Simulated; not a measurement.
# InCl3 monolayer in a perpendicular field, part 2 of 2

Wanted: the out-of-plane response of the InCl3 monolayer. A positive field points along +c.

Plane-wave DFT, PBE-D3(BJ), built-in PAW (set soft_1); PAW set soft_1.

So far. Step 2 (Relaxing the slab): The lattice constant a goes from 6.052 to 6.470 Å.

## Step 3: Single point, field 0

A sawtooth potential applies the field, turning back in the middle of the vacuum. With the dipole correction the typed value is the field outside the slab. The induced dipole is small, so the SCF threshold is tight.

The cell differs from the one that the last finished run ended in (c 36.559 → 20.917 Å).

Contents of input.yaml:

```yaml
crystal:
  lattice:
    - [6.4701112172, 0.0, 0.0]
    - [-3.2350556086, 5.6032806794, 0.0]
    - [0.0, 0.0, 20.9165877248]
  atoms:
    - { symbol: Cl, position: [0.6460288324, 0.0, 0.4302805084] }
    - { symbol: Cl, position: [0.0, 0.6460288324, 0.4302805084] }
    - { symbol: Cl, position: [0.3539711676, 0.3539711676, 0.4302805084] }
    - { symbol: In, position: [0.3333333333, 0.6666666667, 0.5] }
    - { symbol: In, position: [0.6666666667, 0.3333333333, 0.5] }
    - { symbol: Cl, position: [0.3539711676, 0.0, 0.5697194916] }
    - { symbol: Cl, position: [0.0, 0.3539711676, 0.5697194916] }
    - { symbol: Cl, position: [0.6460288324, 0.6460288324, 0.5697194916] }
kpoints:
  mp_grid: { grid: [12, 12, 1] }
  band_path:
    path: [[0, 0, 0], [0.5, 0, 0], [0.33333333, 0.33333333, 0], [0, 0, 0]]
    npoints: 16
hamiltonian:
  xc: pbe
  dispersion: d3bj
  pseudopotentials: { kind: paw, paw: { folder: soft_1 } }
scf:
  occupations: { method: fermi_dirac, width: 0.02585 }
  convergence: { dr2_threshold: 1.0e-10 }
efield:
  axis: 3
  dipole_correction: true
  ramp_position: 0.97
  ramp_width: 0.06
  amplitude: 0
output:
  dos: { projected: true, e_range: [-6, 5] }
  write_potential: true
  write_density: true
  volumetric_format: npy
  elf: true
```

Run with:

```
$ dft run input.yaml --threads 2 --pin off --max-ram 3072MiB --backend cpu --events-out ev --progress --plain --runs-dir out
```

Numbers of over 12 decimals in the logs are rounded to 6 here.

Log:

```text
[...]
Crystal: 8 atoms, lattice volume = 758.307 Å³
Basis set: ecut = 420 eV, 14829 PW (Γ)
Bands: 42, of which v1, the nominal top of the filled ones, is band 34 counted from 1 (33 counted from 0)
Symmetry: 6 space group operations
k-points: 19 of 144 (time reversal used)
[...]
SCF iter   1: F=—  HF=-17684.269399 eV  |F-HF|=—  |Δ(HF+E_count)|=         —  Δρ=1.82e-2  dr2=4.45e0  ethr=3.10e-3  p=0.000 e·Å  D=1.60e-14 V/Å  ΔV_dip=-0.00 eV  dr2_dipole=2.67e-9  V_vac-E_F(+/−)=6.50/6.50 eV  ⟨swp⟩=11.9  Hψ=4770  notcnv=0
efield: sawtooth ramp at fractional position 0.9700 (set: `efield.ramp_position`, or a place that a band, a saddle search or an elastic batch's reference lends), width 0.0600; the density the first Hamiltonian is built on has a dipole p = 0.000 e·Å; the dipole correction subtracts the counter field D = 1.60e-14 V/Å, which shifts the + side's vacuum level by -0.00 eV against the − side's; the planar-averaged density in the ramp window peaks in size at 9.8e-7 e/Å³
[...]
SCF iter   2: F=—  HF=-17682.898725 eV  |F-HF|=—  |Δ(HF+E_count)|=    1.37e0  Δρ=8.53e-3  dr2=3.43e-1  ethr=3.10e-3  p=-0.000 e·Å  D=-1.16e-5 V/Å  ΔV_dip=0.00 eV  dr2_dipole=4.85e-9  V_vac-E_F(+/−)=6.39/6.39 eV  ⟨swp⟩=3.7  Hψ=1695  notcnv=0  defer=59
[...]
SCF iter  11: F=-17682.858352 eV  HF=-17682.858352 eV  |F-HF|=1.46e-11  |Δ(HF+E_count)|=  2.18e-10  Δρ=5.49e-8  dr2=2.17e-11  ethr=1.00e-12  p=-0.000 e·Å  D=-1.31e-7 V/Å  ΔV_dip=0.00 eV  dr2_dipole=5.48e-14  V_vac-E_F(+/−)=6.19/6.19 eV  ⟨swp⟩=17.3  Hψ=3307  notcnv=0
[...]
SCF 1 converged in 11 iterations: F = -17682.858352 eV  dr2 = 2.17e-11
[...]
NSCF: frozen V_eff on 49 k-points
efield: sawtooth ramp at fractional position 0.9700 (kept from the solve that this one continues, or follows in the run), width 0.0600; the density the first Hamiltonian is built on has a dipole p = -0.000 e·Å; the dipole correction subtracts the counter field D = -1.31e-7 V/Å, which shifts the + side's vacuum level by +0.00 eV against the − side's; the planar-averaged density in the ramp window peaks in size at 1.1e-6 e/Å³
WARN: The output density's exchange-correlation potential varies sharply where the density is thin. Do not read a vacuum level from v_tot or v_xc, or from such a field of the output density. On a cell that repeats whose density bears no net charge and no dipole along the vacuum's axis use v_es (v_loc + v_h of the components); under efield.dipole_correction with no amplitude use v_es + v_field, which holds any externa [...]
SCF converged after 11 iterations
Free energy (F): -17682.858352 eV
[...]
Internal energy: -17682.858352 eV  (E = F + TS)
E sigma→0 (E₀):  -17682.858352 eV
Fermi energy:    -3.374071 eV
Dipole field:    D = 0.000000 V/Å  (p = 0.000000 e·Å, saw-weighted, corrected)
Work function:   Φ+ = 6.1948 eV   Φ− = 6.1948 eV
Levels:          The Fermi level and band energies are counted from a zero that moves with the ramp; work functions are not
[...]
--- Band table (eV; the first three rows and the last of 19) ---
  k-point 0: bands = [... 30 lower, -5.4680, -5.4680, -5.3619, -5.3619, -1.4933, -1.0383, 1.2565, 2.4301, ... 4 higher]
  k-point 1: bands = [... 30 lower, -5.5325, -5.4974, -5.3697, -5.3567, -1.4525, -1.0413, 1.3258, 2.3897, ... 4 higher]
  k-point 2: bands = [... 30 lower, -5.6407, -5.5466, -5.3925, -5.3688, -1.3502, -1.0518, 1.5119, 2.2923, ... 4 higher]
  k-point 18: bands = [... 30 lower, -5.6805, -5.4581, -5.3620, -5.3620, -1.1358, -1.1358, 1.8280, 1.8280, ... 4 higher]
```

Elapsed: 43 s, on 2 threads of Intel Xeon Platinum 8488C (Sapphire Rapids), shared host; peak memory 1.4 GiB; 84 s of CPU time.

In the SCF lines HF is the Harris–Foulkes energy and dr2 the Hartree energy of the density residual, in eV; the loop may stop once dr2 is under the threshold and the program's other checks hold. Hψ counts applications of the Hamiltonian.

Numbers from this step:

* gap on the k-mesh: 3.851 eV
* dipole along the normal: 1.28e-7 e·Å
* gap along the path: 3.849 eV
* smallest direct gap along the path: 3.869 eV
* ionisation energy, upper face: 8.163 eV
* electron affinity, upper face: 4.314 eV
* gap, the smaller of path and mesh: 3.849 eV

Running mean over a fixed 2.8 Å (it still follows the layers) of the planar mean; the ramp of the sawtooth is left out. Table of electron's electrostatic potential energy less the Fermi level by z:

z (Å), electron's electrostatic potential energy less the Fermi level (eV) and a bar from the least value:
```
      3.0       6.19 ##############################
      3.5       6.19 ##############################
      4.0       6.19 ##############################
      4.5       6.19 ##############################
      5.0       6.19 ##############################
      5.5       6.19 ##############################
      6.0       6.18 ##############################
      6.5       6.10 ##############################
      7.0       5.68 ############################
      7.5       4.27 ########################
      8.0       2.45 ##################
      8.5       0.86 #############
      9.0      -0.77 #######
      9.5      -2.32 ##
     10.0      -3.01 
     10.5      -3.07 
     11.0      -2.96 
     11.5      -2.10 ###
     12.0      -0.49 ########
     12.5       1.11 ##############
     13.0       2.75 ###################
     13.5       4.57 #########################
     14.0       5.81 #############################
     14.5       6.13 ##############################
     15.0       6.18 ##############################
     15.5       6.19 ##############################
     16.0       6.19 ##############################
     16.5       6.19 ##############################
     17.0       6.19 ##############################
     17.5       6.19 ##############################
     18.0       6.19 ##############################
```

The density of states has structure finer than the step of the table below, so its rows give means over 0.25 eV, whole bins alone (the curve runs from -6 to 3.87 eV). Peaks (eV: height): -2.440: 39.0, -2.390: 44.0, -2.330: 31.5, -2.220: 36.7, -2.110: 43.9, -2.000: 41.7, 2.190: 29.3.

The density of states by energy, zero at the Fermi level of the run, which the smearing sets inside the gap; means over each step:

| energy (eV) | density of states (states/eV a cell) |
| --- | --- |
| -5.75 | 3.73 |
| -5.50 | 0 |
| -5.25 | 0 |
| -5.00 | 0 |
| -4.75 | 3.64 |
| -4.50 | 7.80 |
| -4.25 | 6.55 |
| -4.00 | 7.18 |
| -3.75 | 7.26 |
| -3.50 | 5.88 |
| -3.25 | 4.69 |
| -3.00 | 8.74 |
| -2.75 | 8.60 |
| -2.50 | 22.4 |
| -2.25 | 21.8 |
| -2.00 | 18.9 |
| -1.75 | 0 |
| -1.50 | 0 |
| -1.25 | 0 |
| -1.00 | 0 |
| -0.75 | 0 |
| -0.50 | 0 |
| -0.25 | 0 |
| 0.00 | 0 |
| 0.25 | 0 |
| 0.50 | 0 |
| 0.75 | 0 |
| 1.00 | 0 |
| 1.25 | 0 |
| 1.50 | 0 |
| 1.75 | 0.00137 |
| 2.00 | 1.66 |
| 2.25 | 14.9 |
| 2.50 | 0.0882 |
| 2.75 | 0 |

Projected DOS per atom over height of the atomic layer and energy from the Fermi level. Layers: Cl3 In2 Cl3 from below.

Ten even steps from '0' (0.00 states/eV) to '9' (4.07 states/eV), each cell a mean:
```
000
000
000
151
000
000
000
000
000
000
000
000
000
909
606
202
101
212
212
000
000
111
```
Columns: height of the atomic layer (Å) from 9 to 11.9; rows upwards: energy from the Fermi level (eV) from -5.96 to 3.85.

Electronic bands along the path, in eV, zero at the Fermi level of the run, which the smearing sets inside the gap:

| point | band 31 | band 32 | band 33 | band 34 | band 35 | band 36 | band 37 | band 38 |
| --- | --- | --- | --- | --- | --- | --- | --- | --- |
| Γ | -2.09 | -2.09 | -1.99 | -1.99 | 1.88 | 2.34 | 4.63 | 5.80 |
| halfway | -2.22 | -2.15 | -2.05 | -2.03 | 2.14 | 2.31 | 5.13 | 5.59 |
| M | -2.22 | -2.20 | -2.12 | -1.99 | 2.17 | 2.38 | 5.30 | 5.60 |
| halfway | -2.27 | -2.10 | -2.09 | -1.97 | 2.19 | 2.32 | 5.28 | 5.31 |
| K | -2.31 | -2.08 | -1.99 | -1.99 | 2.24 | 2.24 | 5.20 | 5.20 |
| halfway | -2.24 | -2.14 | -2.09 | -1.98 | 2.19 | 2.29 | 5.15 | 5.63 |
| Γ | -2.09 | -2.09 | -1.99 | -1.99 | 1.88 | 2.34 | 4.63 | 5.80 |

Electrostatic potential energy in the ca plane at fractional y = 0.333, with atoms of Cl and In within 0.2 Å of it. With pseudopotentials it is smooth inside the atoms' cores, unlike the true potential.

Ten even steps from '0' (-40 eV) to '9' (3 eV), each cell a mean:
```
99999999999999999999999998500027999999999999
99999999999999999999999888731158999999999999
99999999999999999999998766777789999999999999
99999999999999999999986312478999999999999999
99999999999999999999873000158999999999999999
99999999999999999999872000058999999999999999
99999999999999999999973000168999999999999999
99999999999999999999886322579999999999999999
99999999999999999997667777889999999999999999
99999999999999999972015888999999999999999999
99999999999999999950002799999999999999999999
99999999999999999950002899999999999999999999
99999999999999999973126899999999999999999999
99999999999999999998788999999999999999999999
99999999999999999999999999986789999999999999
99999999999999999999999999720158999999999999
99999999999999999999999998500017999999999999
```
Columns run along c (16.0 Å, from fractional 0.08 to 0.85 of the cell; values clipped at the 3rd and 97th percentile), rows up along a (6.5 Å). Atoms in or near the plane, at fractional coordinates: Cl at (0.43, 0.35), In at (0.50, 0.67), Cl at (0.57, 0.00).

ELF in the ca plane at fractional y = 0.333, with atoms of Cl and In within 0.2 Å of it. It is the smooth field of the valence electrons, not physical close to the nuclei.

Values, 9 rows by 16 columns, each cell a mean:
```
0.00 0.00 0.00 0.00 0.00 0.00 0.01 0.03 0.07 0.65 0.70 0.79 0.22 0.01 0.00 0.00
0.00 0.00 0.00 0.00 0.00 0.00 0.01 0.06 0.15 0.28 0.63 0.44 0.07 0.00 0.00 0.00
0.00 0.00 0.00 0.00 0.00 0.00 0.01 0.08 0.12 0.12 0.11 0.03 0.00 0.00 0.00 0.00
0.00 0.00 0.00 0.00 0.00 0.01 0.08 0.19 0.14 0.14 0.08 0.01 0.00 0.00 0.00 0.00
0.00 0.00 0.00 0.00 0.00 0.11 0.58 0.76 0.39 0.12 0.05 0.01 0.00 0.00 0.00 0.00
0.00 0.00 0.00 0.00 0.01 0.24 0.81 0.60 0.70 0.06 0.02 0.01 0.00 0.00 0.00 0.00
0.00 0.00 0.00 0.00 0.01 0.18 0.75 0.79 0.66 0.06 0.10 0.04 0.00 0.00 0.00 0.00
0.00 0.00 0.00 0.00 0.00 0.04 0.33 0.57 0.25 0.38 0.73 0.48 0.07 0.00 0.00 0.00
0.00 0.00 0.00 0.00 0.00 0.00 0.01 0.03 0.05 0.71 0.69 0.79 0.21 0.01 0.00 0.00
```
Columns run along c (16.0 Å, from fractional 0.08 to 0.85 of the cell), rows up along a (6.5 Å). Atoms in or near the plane, at fractional coordinates: Cl at (0.43, 0.35), In at (0.50, 0.67), Cl at (0.57, 0.00).

Valence density in the ca plane at fractional y = 0.333, with atoms of Cl and In within 0.2 Å of it. It is the smooth field of the valence electrons, not physical close to the nuclei.

Ten steps, logarithmic in the rise over the least value, from '0' (0.00 × 1e0 e/Å³) to '9' (9.50 × 1e0 e/Å³), each cell a mean:
```
00000000000000000000000013565654100000000000
00000000000000000000001112456543100000000000
00000000000000000000111233344431000000000000
00000000000000000000113566432210000000000000
00000000000000000000125898631100000000000000
00000000000000000000125899731000000000000000
00000000000000000000124788631000000000000000
00000000000000000012233565321000000000000000
00000000000000000124444322111000000000000000
00000000000000000245665321100000000000000000
00000000000000001256555421000000000000000000
00000000000000000256565320000000000000000000
00000000000000000235654310000000000000000000
00000000000000000123433111112110000000000000
00000000000000000001111111234431000000000000
00000000000000000000000012456653100000000000
00000000000000000000000013565554100000000000
```
Columns run along c (16.0 Å, from fractional 0.08 to 0.85 of the cell), rows up along a (6.5 Å). Atoms in or near the plane, at fractional coordinates: Cl at (0.43, 0.35), In at (0.50, 0.67), Cl at (0.57, 0.00).

The gap is 3.85 eV, with the valence edge 8.16 eV and the conduction edge 4.31 eV under the upper vacuum level.

## Step 4: Single point, field 0.1 V/Å

Edit input.yaml of step 3 so:

```diff
@@ -29,7 +29,6 @@
   dipole_correction: true
-  ramp_position: 0.97
-  ramp_width: 0.06
-  amplitude: 0
+  ramp_position: 0.9388
+  ramp_width: 0.1224
+  amplitude: 0.1
 output:
-  dos: { projected: true, e_range: [-6, 5] }
   write_potential: true
@@ -37,2 +36 @@
   volumetric_format: npy
-  elf: true
```

Log:

```text
[...]
Crystal: 8 atoms, lattice volume = 758.307 Å³
Basis set: ecut = 420 eV, 14829 PW (Γ)
Bands: 42, of which v1, the nominal top of the filled ones, is band 34 counted from 1 (33 counted from 0)
Symmetry: 6 space group operations
k-points: 19 of 144 (time reversal used)
[...]
k-point 0: bands = [... 30 lower, -5.4752, -5.4752, -5.3553, -5.3553, -1.4940, -1.0386, 1.2541, 2.2019, ... 4 higher]
  k-point 1: bands = [... 30 lower, -5.5371, -5.5027, -5.3664, -5.3510, -1.4531, -1.0416, 1.3231, 2.2078, ... 4 higher]
  k-point 2: bands = [... 30 lower, -5.6386, -5.5499, -5.3936, -5.3626, -1.3508, -1.0522, 1.5085, 2.2014, ... 4 higher]
  k-point 18: bands = [... 30 lower, -5.6802, -5.4578, -5.3602, -5.3602, -1.1362, -1.1362, 1.8261, 1.8261, ... 4 higher]
[key lines of the parts left out:]
SCF converged after 11 iterations
Free energy (F): -17682.862377 eV
Fermi energy:    -3.373003 eV
Dipole field:    D = 0.019208 V/Å  (p = 0.080496 e·Å, saw-weighted, corrected)
```

Run time: 40 s. Hardware: 2 threads; peak memory 1.2 GiB.

The dipole is 0.0805 e·Å, and the gap 3.845 eV.

## Step 5: Atoms held, field -0.1 V/Å

Edit input.yaml of step 4 so:

```diff
@@ -31,3 +31,3 @@
   ramp_width: 0.1224
-  amplitude: 0.1
+  amplitude: -0.1
 output:
```

Log:

```text
[...]
Crystal: 8 atoms, lattice volume = 758.307 Å³
Basis set: ecut = 420 eV, 14829 PW (Γ)
Bands: 42, of which v1, the nominal top of the filled ones, is band 34 counted from 1 (33 counted from 0)
Symmetry: 6 space group operations
k-points: 19 of 144 (time reversal used)
[...]
k-point 0: bands = [... 30 lower, -5.4752, -5.4752, -5.3553, -5.3553, -1.4940, -1.0386, 1.2541, 2.2019, ... 4 higher]
  k-point 1: bands = [... 30 lower, -5.5371, -5.5027, -5.3664, -5.3510, -1.4531, -1.0416, 1.3231, 2.2078, ... 4 higher]
  k-point 2: bands = [... 30 lower, -5.6386, -5.5499, -5.3936, -5.3626, -1.3508, -1.0522, 1.5085, 2.2014, ... 4 higher]
  k-point 18: bands = [... 30 lower, -5.6802, -5.4578, -5.3602, -5.3602, -1.1362, -1.1362, 1.8261, 1.8261, ... 4 higher]
[key lines of the parts left out:]
SCF converged after 11 iterations
Free energy (F): -17682.862377 eV
Fermi energy:    -3.373003 eV
Dipole field:    D = -0.019208 V/Å  (p = -0.080496 e·Å, saw-weighted, corrected)
```

The job ended after 40 s (2 threads; peak memory 1.2 GiB; 79 s of CPU time).

The dipole is -0.0805 e·Å, and the gap 3.845 eV.

## Step 6: Response, atoms held

This step: plane-wave DFT, PBE-D3(BJ), built-in PAW (set soft_1); response to a field along the normal, atoms held; PAW set soft_1.

The dipoles give the slope, and the difference of two potentials shows where the field is screened.

Numbers from this step:

- equivalent conductor thickness p/(ε₀AE): 4.018 Å
- distance between the outer atoms: 2.917 Å

Table of dipole of the cell by applied field:

| applied field (V/Å) | dipole of the cell (e·Å) |
| --- | --- |
| -0.1000 | -0.0805 |
| 0.0000 | 1.3e-7 |
| 0.1000 | 0.0805 |

Local field over the applied field, running mean. From the potentials at -0.1 and 0.1 V/Å; running mean over 2.5 Å. Local field over applied field against z:

| z (Å) | local field over applied field |
| --- | --- |
| 4.07 | 1.000 |
| 4.36 | 1.000 |
| 4.79 | 0.999 |
| 5.08 | 0.999 |
| 5.52 | 0.996 |
| 5.81 | 0.991 |
| 6.10 | 0.982 |
| 6.54 | 0.952 |
| 6.83 | 0.912 |
| 7.12 | 0.852 |
| 7.55 | 0.728 |
| 7.84 | 0.634 |
| 8.28 | 0.490 |
| 8.57 | 0.402 |
| 8.86 | 0.329 |
| 9.30 | 0.254 |
| 9.59 | 0.228 |
| 9.88 | 0.217 |
| 10.31 | 0.209 |
| 10.60 | 0.209 |
| 11.04 | 0.217 |
| 11.33 | 0.228 |
| 11.62 | 0.254 |
| 12.06 | 0.329 |
| 12.35 | 0.402 |
| 12.64 | 0.490 |
| 13.07 | 0.634 |
| 13.36 | 0.728 |
| 13.80 | 0.852 |
| 14.09 | 0.912 |
| 14.38 | 0.952 |
| 14.82 | 0.982 |
| 15.11 | 0.991 |
| 15.40 | 0.996 |
| 15.83 | 0.999 |
| 16.12 | 0.999 |
| 16.56 | 1.000 |
| 16.85 | 1.000 |

Electrons, planar mean, per unit field. The induced electron density by z:

z (Å), induced electron density (e/Å³ per V/Å) and a bar from the least value:
```
     4.07    0.00000 ###############
     4.50    0.00000 ###############
     4.94    0.00000 ###############
     5.37    0.00001 ###############
     5.81    0.00003 ###############
     6.25    0.00010 ###############
     6.68    0.00030 ################
     7.12    0.00079 ###################
     7.55    0.00187 #######################
     7.99    0.00338 ##############################
     8.42    0.00309 #############################
     8.86    0.00116 ####################
     9.30    0.00025 ################
     9.73   -0.00129 #########
    10.17   -0.00077 ############
    10.75    0.00077 ##################
    11.18    0.00129 #####################
    11.62   -0.00025 ##############
    12.06   -0.00116 ##########
    12.49   -0.00309 #
    12.93   -0.00338 
    13.36   -0.00187 #######
    13.80   -0.00079 ###########
    14.23   -0.00030 ##############
    14.67   -0.00010 ###############
    15.11   -0.00003 ###############
    15.54   -0.00001 ###############
    15.98    0.00000 ###############
    16.41    0.00000 ###############
    16.85    0.00000 ###############
```

The smaller of the gaps on the path and on the k-mesh, counted as 0 under 0.03 eV; in a wide-gap layer a fall can come from a state in the tilted vacuum. The gap stays at 3.85 eV for applied field from -0.1 to 0.1 V/Å.

By hand: between -0.1 and 0.1 V/Å the dipole changes by 0.1610 e·Å, a slope of 0.8050 e·Å²/V. A perfect conductor of thickness t has p = ε₀AEt, so t = 180.95 × 0.8050 / 36.254 = 4.02 Å (e/ε₀ = 180.95 V·Å, A in Å²).

The induced dipole is that of a conductor 4.02 Å thick.

## Step 7: Results

| Quantity | Value |
| --- | --- |
| gap without field | 3.85 eV |
| ionisation energy, upper face | 8.16 eV |
| electron affinity, upper face | 4.31 eV |
| equivalent conductor thickness, atoms held | 4.02 Å |

**Reading.** The induced dipole equals that of a perfect conductor 4.02 Å thick, while the outer atoms lie 2.92 Å apart; an out-of-plane ε follows only once a thickness t is chosen, by 1 − 1/ε = 4.02 Å / t. The gap stays within 0.01 eV of 3.85 eV over the fields run, up to 0.1 V/Å in size. Semilocal functionals give gaps that are too small, and excitons are not included. Spin-orbit coupling is left out, which matters for the bands of elements this heavy.

[Logs are printed without paths, hosts, clocks, repeated set-up lines and the standing remarks that a program may print on its own settings, such as how far it seeks lower states.]

[Hosts, paths, dates, database ids (printed as entryN), source tags and the programs' standing remarks are cut or masked in the printed files.]

[Maps of the electrostatic potential energy from the program leave out the sawtooth potential of an applied field or a dipole correction, so their vacuum need not be flat; planar profiles and work functions include it.]

[The density of states shown here was stored with 400 of the rows of the run's finer table, so its peaks can read low, often by over a quarter, or be missed, and its means over a window can be off by a tenth or more.]
